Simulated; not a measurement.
Computed results, one entry a study.

```cif
data_mos2
_symmetry_space_group_name_H-M 'P 1'
_symmetry_Int_Tables_number 1
_cell_length_a 3.1405
_cell_length_b 3.1405
_cell_length_c 30.0000
_cell_angle_alpha 90.000
_cell_angle_beta 90.000
_cell_angle_gamma 120.000
_cell_volume 256.24
loop_
_atom_site_label
_atom_site_type_symbol
_atom_site_fract_x
_atom_site_fract_y
_atom_site_fract_z
_atom_site_occupancy
Mo1 Mo 0.33333 0.66667 0.33333 1
S2 S 0.66667 0.33333 0.38528 1
S3 S 0.66667 0.33333 0.28139 1
_calc_subject 'MoS2 monolayer (2H): the cell at rest'
_calc_method 'DFT PBEsol, scalar-relativistic, plane waves, PAW'
_calc_program 'unnamed code'
_calc_settings_of_one_run 'cutoff 420 eV, 12×12×1 k-mesh, fixed occupations'
_calc_cost '4 runs, 25 s in all on 8 threads of Arm Neoverse V1, shared host (the runs of this entry)'
_calc_notes 'Values taken over the cell’s volume include its vacuum. The starting cell was built on a prototype and not taken from a measurement.'
_calc_space_group_after_relaxation_within_0p01_a 'P-6m2'
_calc_lattice_constant_a '3.140 Å'
_calc_lattice_constant_b '3.140 Å'
_calc_area_per_atom '2.85 Å²'
_calc_gap_on_the_k_mesh '1.81 eV'
```

[Logs are printed without paths, hosts, clocks, repeated set-up lines and the standing remarks that a program may print on its own settings, such as how far it seeks lower states.]

[Hosts, paths, dates, database ids (printed as entryN), source tags and the programs' standing remarks are cut or masked in the printed files.]
